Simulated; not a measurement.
**HfO2 (model cell, started as fluorite): a soft mode frozen in**

Which phase does HfO2 (model cell, started as fluorite) fall into along its unstable mode, and how much energy does it gain?

Program: an electronic-structure code. Level of theory: DFT PBE, scalar-relativistic, plane waves, PAW; PAW set soft_1. Results are calculated unless marked as measured.

Most raw output is cut from this account.

## 1. The structure

Symmetry: Fm-3m, No. 225, cubic system. Conventional cell: a = 5.098 Å, b = 5.098 Å, c = 5.098 Å, α = 90.00°, β = 90.00°, γ = 90.00°. Nearest to Hf lie 8 O at 2.21 Å. Nearest to O lie 4 Hf at 2.21 Å. Farther neighbours and most contacts between anions are not listed.

## 2. The dispersion

The cell comes from relaxations at this level that are not shown. Stability and thermal properties need the whole zone. Linear response on a 4×4×4 q mesh gives force constants as far as a supercell of that size would, and the tensors from the zone-centre run are typed in so that the long-range dipole term is interpolated apart.

File input.yaml:

```yaml
crystal:
  lattice:
    - [0.0, 2.5490453536, 2.5490453536]
    - [2.5490453536, 0.0, 2.5490453536]
    - [2.5490453536, 2.5490453536, 0.0]
  atoms:
    - { symbol: Hf, position: [0.0, 0.0, 0.0] }
    - { symbol: O, position: [0.25, 0.25, 0.25] }
    - { symbol: O, position: [0.75, 0.75, 0.75] }
kpoints:
  mp_grid: { grid: [8, 8, 8] }
hamiltonian:
  xc: pbe
  pseudopotentials: { kind: paw, paw: { folder: soft_1 } }
scf:
  occupations: { method: fixed }
output:
  eigenvalues: true
phonons:
  method: dfpt
  qmesh: [4, 4, 4]
  temperatures: { t_max: 1000, t_step: 50 }
  qpath:
    path:
      - [[0.0, 0.0, 0.0], [0.5, 0.0, 0.5], [0.625, 0.25, 0.625]]
      - [[0.375, 0.375, 0.75], [0.0, 0.0, 0.0], [0.5, 0.5, 0.5], [0.5, 0.25, 0.75], [0.5, 0.0, 0.5]]
    npoints: 10
  non_analytic_term:
    high_frequency_dielectric_tensor: [[5.304, 0.0, 0.0], [0.0, 5.304, 0.0], [0.0, 0.0, 5.304]]
    born_effective_charges:
      - { species: Hf, tensor: [[5.5447, 0.0, 0.0], [0.0, 5.5447, 0.0], [0.0, 0.0, 5.5447]] }
      - { species: O, tensor: [[-2.7723, 0.0, 0.0], [0.0, -2.7723, 0.0], [0.0, 0.0, -2.7723]] }
      - { species: O, tensor: [[-2.7723, 0.0, 0.0], [0.0, -2.7723, 0.0], [0.0, 0.0, -2.7723]] }
    source: "zone-centre run at this cell"
```

On the command line:

```
> dft run input.yaml --threads 4 --pin off --max-ram 16384MiB --backend cpu --events-out ev --progress --plain --runs-dir out
```

It took 2.3 min on 4 threads of Arm Neoverse V1, shared host; peak memory 1.3 GiB.

Numbers from this step:

```yaml
gap_on_the_k_mesh: 3.747 eV
volume_per_atom: 11.04 Å³
sum_rule_residual_before_enforcement: 1.72e-5 eV/Å²
lowest_frequency_on_the_path: -230.1 cm⁻¹
point_group: m-3m
highest_frequency_on_the_path_or_at_a_solved_wavevector: 676.1 cm⁻¹
highest_optical_mode_at_the_zone_centre_no_lo_to_term: 563.5 cm⁻¹
lowest_optical_zone_centre_mode: 216.3 cm⁻¹
lowest_mode_on_the_q_mesh_acoustic_modes_at_gamma_apart: -230.1 cm⁻¹
```

Frequencies (cm⁻¹) solved at each irreducible wavevector; negative means imaginary. Frequencies by wavevector, by row:

| q in reciprocal lattice units | star | mode 1 | mode 2 | mode 3 | mode 4 | mode 5 | mode 6 | mode 7 | mode 8 | mode 9 |
| --- | --- | --- | --- | --- | --- | --- | --- | --- | --- | --- |
| 0 0 0 | 1 | 0 | 0 | 0 | 216.3 | 216.3 | 216.3 | 563.5 | 563.5 | 563.5 |
| 0 0 0.25 | 8 | 73.1 | 73.1 | 141.2 | 303 | 303 | 523.1 | 538.7 | 538.7 | 591.3 |
| 0 0 -0.5 | 4 | 82 | 82 | 183.4 | 388.2 | 388.2 | 488.4 | 498.1 | 498.1 | 573.8 |
| 0 0.25 0.25 | 6 | 71.5 | 71.5 | 193.1 | 230.7 | 230.7 | 416.3 | 559.2 | 559.2 | 639.3 |
| 0 0.25 -0.5 | 24 | 85.2 | 114.9 | 180.4 | 247.8 | 328.9 | 331.8 | 528 | 553.7 | 640.1 |
| 0 0.25 -0.25 | 12 | 82.7 | 111.3 | 184.2 | 197.1 | 411.4 | 440.5 | 459.8 | 569 | 614.8 |
| 0 -0.5 -0.5 | 3 | -230.1 | 89.3 | 89.3 | 249 | 285.5 | 285.5 | 546.6 | 546.6 | 676.1 |
| 0.25 -0.5 -0.25 | 6 | -89.3 | 92.6 | 179.4 | 179.4 | 213.3 | 448.6 | 448.6 | 588.6 | 648.7 |

Interpolated from a 4×4×4 q mesh, with the LO-TO term (at Γ the limit along the path; where Γ stands inside the path, tables give the limit on arrival). The phonon branches at the labelled points (cm⁻¹):

| point | branch 1 | branch 2 | branch 3 | branch 4 | branch 5 | branch 6 | branch 7 | branch 8 | branch 9 |
| --- | --- | --- | --- | --- | --- | --- | --- | --- | --- |
| Γ | 0 | 0 | 0 | 216 | 216 | 564 | 564 | 564 | 603 |
| halfway | 72 | 72 | 193 | 231 | 231 | 416 | 559 | 559 | 639 |
| X | -230 | 89 | 89 | 249 | 286 | 286 | 547 | 547 | 676 |
| halfway | -205 | 88 | 108 | 233 | 296 | 304 | 540 | 550 | 671 |
| U | -120 | 85 | 144 | 203 | 314 | 350 | 521 | 558 | 656 |
| jump to K | -120 | 85 | 144 | 203 | 314 | 350 | 521 | 558 | 656 |
| halfway | 82 | 83 | 169 | 220 | 377 | 474 | 504 | 570 | 600 |
| Γ | 0 | 0 | 0 | 216 | 216 | 564 | 564 | 564 | 603 |
| halfway | 73 | 73 | 141 | 303 | 303 | 523 | 539 | 539 | 591 |
| L | 82 | 82 | 183 | 388 | 388 | 488 | 498 | 498 | 574 |
| halfway | 84 | 137 | 161 | 280 | 306 | 431 | 478 | 567 | 623 |
| W | -89 | 93 | 179 | 179 | 213 | 449 | 449 | 589 | 649 |
| halfway | -183 | 91 | 122 | 226 | 259 | 350 | 520 | 565 | 665 |
| X | -230 | 89 | 89 | 249 | 286 | 286 | 547 | 547 | 676 |

Symmetry leaves 8 wavevectors to solve. The lowest mode among them, the acoustic zeros apart, lies at q = (0, -0.5, -0.5) and is imaginary, 230.1i cm⁻¹, so the energy falls along it.

## 3. The mode frozen in, largest atomic shift 0 Å

The mode followed lies at q = (0, -0.5, -0.5) with frequency 230.1i cm⁻¹, the softest among the wavevectors solved. At small amplitude the distorted cell has space group no. 137 by a symmetry search on the positions. The undistorted cell that holds it gives the zero of energy on the same k mesh.

System of this step: HfO2 (model cell, started as fluorite). The structure is cubic, space group Fm-3m (No. 225). Conventional cell: a = 5.098 Å, b = 5.098 Å, c = 5.098 Å, α = 90.00°, β = 90.00°, γ = 90.00°. Nearest to Hf lie 8 O at 2.21 Å. O has 4 Hf at 2.21 Å nearest. Farther neighbours and most contacts between anions are not listed.

File input.yaml:

```yaml
crystal:
  lattice:
    - [0.0, -2.5490453536, -2.5490453536]
    - [0.0, 2.5490453536, -2.5490453536]
    - [5.0980907072, 0.0, 0.0]
  atoms:
    - { symbol: Hf, position: [0.5, 0.5, 0.5] }
    - { symbol: Hf, position: [0.0, 0.0, 0.0] }
    - { symbol: O, position: [0.0, 0.5, 0.75] }
    - { symbol: O, position: [0.5, 0.0, 0.25] }
    - { symbol: O, position: [0.0, 0.5, 0.25] }
    - { symbol: O, position: [0.5, 0.0, 0.75] }
kpoints:
  mp_grid: { grid: [6, 6, 6] }
hamiltonian:
  xc: pbe
  pseudopotentials: { kind: paw, paw: { folder: soft_1 } }
scf:
  occupations: { method: gaussian, width: 0.02 }
output:
  forces: true
  stress: true
  eigenvalues: true
```

Elapsed: 2.6 s, on 4 threads; peak memory 0.42 GiB; 9.6 s of CPU time.

Numbers from this step:

```yaml
pressure: 0.004834 GPa
energy_from_the_undistorted_cell: 0 meV/atom
```

At this level the gap is 3.75 eV on the k-mesh of the self-consistent run, which can miss the band edges.

## 4. The mode frozen in, largest atomic shift 0.22 Å

The atoms are moved along the unstable eigenvector, the largest shift by 0.22 Å, with the cell fixed.

input.yaml, the sections that differ from step 3:

```yaml
crystal:
  lattice:
    - [0.0, -2.5490453536, -2.5490453536]
    - [0.0, 2.5490453536, -2.5490453536]
    - [5.0980907072, 0.0, 0.0]
  atoms:
    - { symbol: Hf, position: [0.5, 0.5, 0.5] }
    - { symbol: Hf, position: [0.0, 0.0, 0.0] }
    - { symbol: O, position: [0.0, 0.5, 0.7931534103] }
    - { symbol: O, position: [0.5, 0.0, 0.2068465897] }
    - { symbol: O, position: [0.0, 0.5, 0.2931534103] }
    - { symbol: O, position: [0.5, 0.0, 0.7068465897] }
# kpoints, hamiltonian, scf, output: as in step 3
```

Run time: 2.7 s. Hardware: 4 threads; peak memory 0.42 GiB; 10 s of CPU time.

A gap read on the k-mesh alone can miss the band edges.

Numbers from this step:

```
pressure                         : 4.125 GPa
gap on the k-mesh                : 4.446 eV
energy from the undistorted cell : -25.39 meV/atom
```

The energy, extrapolated to zero smearing, is -25.39 meV/atom against the undistorted cell.

## 5. Energy along the mode, all amplitudes (two of the runs are shown above)

An imaginary frequency means negative curvature, so the energy should fall and then rise again as anharmonic terms take over.

Numbers from this step:

| Quantity | Value |
| --- | --- |
| depth at the lowest point sampled | 25.39 meV/atom |
| largest atomic shift at that point | 0.22 Å |

Energy from the parent against largest atomic shift:

| largest atomic shift (Å) | energy from the parent (meV/atom) |
| --- | --- |
| 0.000 | 0 |
| 0.040 | -1.63 |
| 0.080 | -6.12 |
| 0.140 | -15.7 |
| 0.220 | -25.4 |
| 0.320 | -13.8 |
| 0.450 | 71.8 |

Displacement at unit largest shift by atom:

| atom | x (Å) | y (Å) | z (Å) | size |
| --- | --- | --- | --- | --- |
| Hf1 | 0.00 | 0.00 | 0.00 | 0.00 |
| Hf2 | 0.00 | 0.00 | 0.00 | 0.00 |
| O3 | 1.00 | 0.00 | 0.00 | 1.00 |
| O4 | -1.00 | 0.00 | 0.00 | 1.00 |
| O5 | 1.00 | 0.00 | 0.00 | 1.00 |
| O6 | -1.00 | 0.00 | 0.00 | 1.00 |

The lowest of the steps tried is at 0.22 Å, 25.4 meV/atom below the parent; the bottom of the well need not coincide with a step.

## 6. Relaxing from the distorted cell

Starting from the lowest point found, all atoms and the cell are let go, so that strain and other modes of the same symmetry can join in.

input.yaml: that of step 4 with these lines changed.

```diff
@@ -18,3 +18,3 @@
 scf:
-  occupations: { method: gaussian, width: 0.02 }
+  occupations: { method: fixed }
 output:
@@ -23 +23,6 @@
   eigenvalues: true
+relax:
+  adjacent_minimum: "off"
+  f_tol: 0.002
+  max_steps: 120
+  cell: { stress_tol: 0.03 }
```

Run time: 23 s. Hardware: 4 threads; peak memory 0.45 GiB.

The steps of the relaxation:

| step | energy less that of the first step (eV) | largest force component (eV/Å) | pressure (GPa) | volume (Å³) |
| --- | --- | --- | --- | --- |
| 1 | 0.0000 | 0.0722 | 4.12 | 66.25 |
| 2 | 0.0085 | 0.3336 | -1.02 | 67.88 |
| 3 | -0.0406 | 0.1692 | -0.14 | 67.60 |
| 4 | -0.0527 | 0.1170 | 0.09 | 67.87 |
| 5 | -0.0571 | 0.0006 | -0.55 | 68.57 |
| 6 | -0.0586 | 0.0092 | 0.40 | 68.18 |
| 7 | -0.0584 | 0.0003 | 0.01 | 68.32 |
| 8* | -0.0670 | 0.0007 | 0.20 | 68.32 |
| 9 | -0.0668 | 0.0002 | 0.01 | 68.41 |
| 10* | -0.0671 | 0.0002 | 0.01 | 68.41 |

Relaxation steps marked * repeat the geometry before them on a plane-wave basis chosen anew for their cell, so energy and pressure can jump there. Relaxation step 2 was tried and not accepted.

The run keeps the 16 symmetry operations that it works with, so distortions that break them were not tested.

| conventional cell, symmetrised | before | after | change |
| --- | --- | --- | --- |
| a (Å) | 3.605 | 3.605 | -0.0 % |
| b (Å) | 3.605 | 3.605 | -0.0 % |
| c (Å) | 5.098 | 5.265 | +3.3 % |
| volume (Å³/atom) | 11.04 | 11.40 | +3.3 % |

The atoms that moved most (Å, as changes of fractional coordinates times the final cell):

| atom | dx | dy | dz | length |
| --- | --- | --- | --- | --- |
| O4 | -0.072 | 0.000 | 0.000 | 0.072 |
| O5 | 0.072 | 0.000 | 0.000 | 0.072 |
| O6 | -0.072 | 0.000 | 0.000 | 0.072 |
| O3 | 0.072 | 0.000 | 0.000 | 0.072 |

Final coordinates:

```xyz
6
Lattice="0.0000 -2.5490 -2.5490 0.0000 2.5490 -2.5490 5.2646 0.0000 0.0000" Properties=species:S:1:pos:R:3 pbc="T T T"
Hf    2.6323    0.0000   -2.5490
Hf    0.0000    0.0000    0.0000
O     4.2471    1.2745   -1.2745
O     1.0174   -1.2745   -1.2745
O     1.6149    1.2745   -1.2745
O     3.6497   -1.2745   -1.2745
```

This step gave:

- pressure: 0.01167 GPa
- gap on the k-mesh: 4.670 eV
- volume per atom: 11.40 Å³

The distorted start has space group P4_2/nmc; the relaxation ends in P4_2/nmc.

## 7. The new phase in its own primitive cell

The relaxed structure is symmetrised, reduced to its primitive cell and relaxed tightly, as its phonons need.

input.yaml, the sections that differ from step 6:

```yaml
crystal:
  lattice:
    - [3.6048112703, 0.0, 0.0]
    - [0.0, 3.6048112703, 0.0]
    - [0.0, 0.0, 5.2645623042]
  atoms:
    - { symbol: Hf, position: [0.5, 0.5, 0.5] }
    - { symbol: Hf, position: [0.0, 0.0, 0.0] }
    - { symbol: O, position: [0.0, 0.5, 0.806740315] }
    - { symbol: O, position: [0.5, 0.0, 0.193259685] }
    - { symbol: O, position: [0.0, 0.5, 0.306740315] }
    - { symbol: O, position: [0.5, 0.0, 0.693259685] }
kpoints:
  mp_grid: { grid: [6, 6, 4] }
relax:
  adjacent_minimum: "off"
  f_tol: 0.001
  max_steps: 60
  cell: { stress_tol: 0.01 }
# hamiltonian, scf, output: as in step 6
```

It took 6.6 s on 4 threads; peak memory 0.43 GiB.

Little changed from the start: no atom moved by 0.005 Å and no cell edge by 0.1 %.

Numbers from this step:

| Item | Value |
| --- | --- |
| pressure | -6.26e-4 GPa |
| direct gap on mesh | 4.733 eV |

The largest force component left is 0.60 meV/Å and the pressure is -0.001 GPa, within the tolerances set. The cell now holds 11.40 Å³/atom.

## 8. Modes of the new phase, k-mesh 6×6×4

A relaxed structure may still be a saddle point, so its zone-centre modes are computed. The response to a homogeneous field gives the Born charges and the dielectric tensor.

input.yaml, the sections that differ from step 7:

```yaml
crystal:
  lattice:
    - [3.6047965583, 0.0, 0.0]
    - [0.0, 3.6047965583, 0.0]
    - [0.0, 0.0, 5.2649664971]
  atoms:
    - { symbol: Hf, position: [0.5, 0.5, 0.5] }
    - { symbol: Hf, position: [0.0, 0.0, 0.0] }
    - { symbol: O, position: [0.0, 0.5, 0.8067516017] }
    - { symbol: O, position: [0.5, 0.0, 0.1932483983] }
    - { symbol: O, position: [0.0, 0.5, 0.3067516017] }
    - { symbol: O, position: [0.5, 0.0, 0.6932483983] }
output:
  eigenvalues: true
phonons:
  method: dfpt
  dielectric: true
  rigid_motions: translations
# kpoints, hamiltonian, scf: as in step 7
# relax: removed
```

Wall time 90 s (4 threads); peak memory 1.3 GiB; 5.6 min of CPU time.

Numbers from this step:

- sum-rule residual before enforcement: 1.27e-4 eV/Å²
- miss of the charge sum rule: 0.001916 e
- estimated error of the dielectric tensor: 0.01526
- estimated error of the Born charges: 0.02825 e
- point group: 4/mmm
- highest optical mode at the zone centre (no LO-TO term): 647.4 cm⁻¹
- lowest optical zone-centre mode: 22.11 cm⁻¹
- mean high-frequency dielectric constant: 5.068
- largest Born charge (third of the trace): 5.278 e
- mean static dielectric constant: 762.6
- top of the zone-centre spectrum with the field: 698.2 cm⁻¹

Without the LO-TO term. Patterns of degenerate modes are one choice out of their space. The modes at Γ (shares of kinetic energy by element, %):

| mode | frequency (cm⁻¹) | symmetry | Hf % | O % |
| --- | --- | --- | --- | --- |
| 1 | 0.0 | acoustic | 85 | 15 |
| 2 | 0.0 | acoustic | 85 | 15 |
| 3 | 0.0 | acoustic | 85 | 15 |
| 4 | 22.1 | Eu | 8 | 92 |
| 5 | 22.1 | Eu | 8 | 92 |
| 6 | 92.5 | Eg | 98 | 2 |
| 7 | 92.5 | Eg | 98 | 2 |
| 8 | 207.8 | B1g | 95 | 5 |
| 9 | 304.6 | A2u | 15 | 85 |
| 10 | 309.4 | A1g | 0 | 100 |
| 11 | 416.9 | Eg | 1 | 99 |
| 12 | 416.9 | Eg | 1 | 99 |
| 13 | 448.2 | Eu | 7 | 93 |
| 14 | 448.2 | Eu | 7 | 93 |
| 15 | 572.9 | B1g | 5 | 95 |
| 16 | 626.7 | B2u | 0 | 100 |
| 17 | 647.4 | Eg | 1 | 99 |
| 18 | 647.4 | Eg | 1 | 99 |

Displacements in mode 5 (22.1 cm⁻¹), the largest set to 1:
```
Hf1  0.00 -0.09  0.00
Hf2  0.00 -0.09  0.00
O3   0.00  0.01  0.00
O4   0.00  1.00  0.00
O5   0.00  1.00  0.00
O6   0.00  0.01  0.00
```

Displacements in mode 16 (626.7 cm⁻¹), the largest set to 1:
```
Hf1  0.00  0.00  0.00
Hf2  0.00  0.00  0.00
O3   0.00  0.00  1.00
O4   0.00  0.00 -1.00
O5   0.00  0.00 -1.00
O6   0.00  0.00  1.00
```

Optical modes at the zone centre, without and with the macroscopic field of the longitudinal modes; each column is sorted by frequency, so a row need not hold one and the same mode. Modes with and without the field, by row:

| rank among optical modes | no field (cm⁻¹) | q along (1, 0, 0) (cm⁻¹) | q along (0, 0, 1) (cm⁻¹) |
| --- | --- | --- | --- |
| 1 | 22.1 | 22.1 | 22.1 |
| 2 | 22.1 | 92.5 | 22.1 |
| 3 | 92.5 | 92.5 | 92.5 |
| 4 | 92.5 | 207.8 | 92.5 |
| 5 | 207.8 | 208.7 | 207.8 |
| 6 | 304.6 | 304.6 | 309.4 |
| 7 | 309.4 | 309.4 | 416.9 |
| 8 | 416.9 | 416.9 | 416.9 |
| 9 | 416.9 | 416.9 | 448.2 |
| 10 | 448.2 | 448.2 | 448.2 |
| 11 | 448.2 | 572.9 | 572.9 |
| 12 | 572.9 | 626.7 | 588.2 |
| 13 | 626.7 | 647.4 | 626.7 |
| 14 | 647.4 | 647.4 | 647.4 |
| 15 | 647.4 | 698.2 | 647.4 |

Born charge (rows field, columns displacement) (e), principal values of the symmetric part by kind of site:

| atom | atoms with these values | low | middle | high | mean |
| --- | --- | --- | --- | --- | --- |
| Hf1 | 2 | 4.73 | 5.55 | 5.55 | 5.28 |
| O3 | 4 | -3.52 | -2.37 | -2.03 | -2.64 |

In full for O3:

```
-2.03  0.00  0.00
 0.00 -3.52  0.00
 0.00  0.00 -2.37
```

High-frequency dielectric tensor:

```
5.25 0.00 0.00
0.00 5.25 0.00
0.00 0.00 4.69
```

Static dielectric tensor (ions relaxed, fixed cell):

```
1135    0    0
   0 1135    0
   0    0   18
```

Transverse modes. Infrared lines, with heights relative to the strongest:

| position (cm⁻¹) | label | relative intensity |
| --- | --- | --- |
| 22 | Eu | 46 |
| 92 | Eg | 0.0 |
| 208 | B1g | 0.0 |
| 305 | A2u | 50 |
| 309 | A1g | 0.0 |
| 417 | Eg | 0.0 |
| 448 | Eu | 100 |
| 573 | B1g | 0.0 |
| 627 | B2u | 0.0 |
| 647 | Eg | 0.0 |

Before it was imposed, the acoustic sum rule was missed by 1.3e-4 eV/Å² and the charge sum rule by 0.0019 e. Small misses are needed for a sound result but don't prove that mesh and cutoff are converged. The lowest optical mode is real, 22.1 cm⁻¹.

## 9. Outcome

```
unstable mode of the parent                                                      : q = (0, -0.5, -0.5), 230i cm⁻¹
depth at the lowest point sampled                                                : 25.4 meV/atom
largest atomic shift at that point                                               : 0.22 Å
space group reached (within 0.01 Å)                                              : P4_2/nmc
energy gained over the parent (first relaxation, on the mesh of the frozen mode) : 36.6 meV/atom
volume per atom, phase reached                                                   : 11.4 Å³
gap on the k-mesh, phase reached                                                 : 4.67 eV
lowest optical zone-centre mode, phase reached                                   : 22.1 cm⁻¹
highest optical mode at the zone centre (no LO-TO term), phase reached           : 647 cm⁻¹
```

**Reading.** Along this mode the structure falls into P4_2/nmc, 36.6 meV/atom below the parent. At the parent's cell the well is 25.39 meV/atom deep on the steps tried, with its lowest point at a shift of 0.22 Å. Relaxing atoms and cell changes the gain by +11.18 meV/atom against the lowest step (energies at zero smearing). The new phase has no imaginary mode at the zone centre of its cell; other wavevectors were not checked. Of the 2 patterns followed to their end from this parent, this one reaches the lowest energy. Each path keeps the symmetry of its pattern, so a lower phase may lie along a pattern not tried. The program warns that the interpolation holds no quadrupole term, so branches close to Γ can be off in this crystal. Spin-orbit coupling is left out, which can matter for the heavy elements here. The starting cell was built on a prototype and not taken from a measurement, so the phase need not exist.

[Logs are printed without paths, hosts, clocks, repeated set-up lines and the standing remarks that a program may print on its own settings, such as how far it seeks lower states.]

[Hosts, paths, dates, database ids (printed as entryN), source tags and the programs' standing remarks are cut or masked in the printed files.]
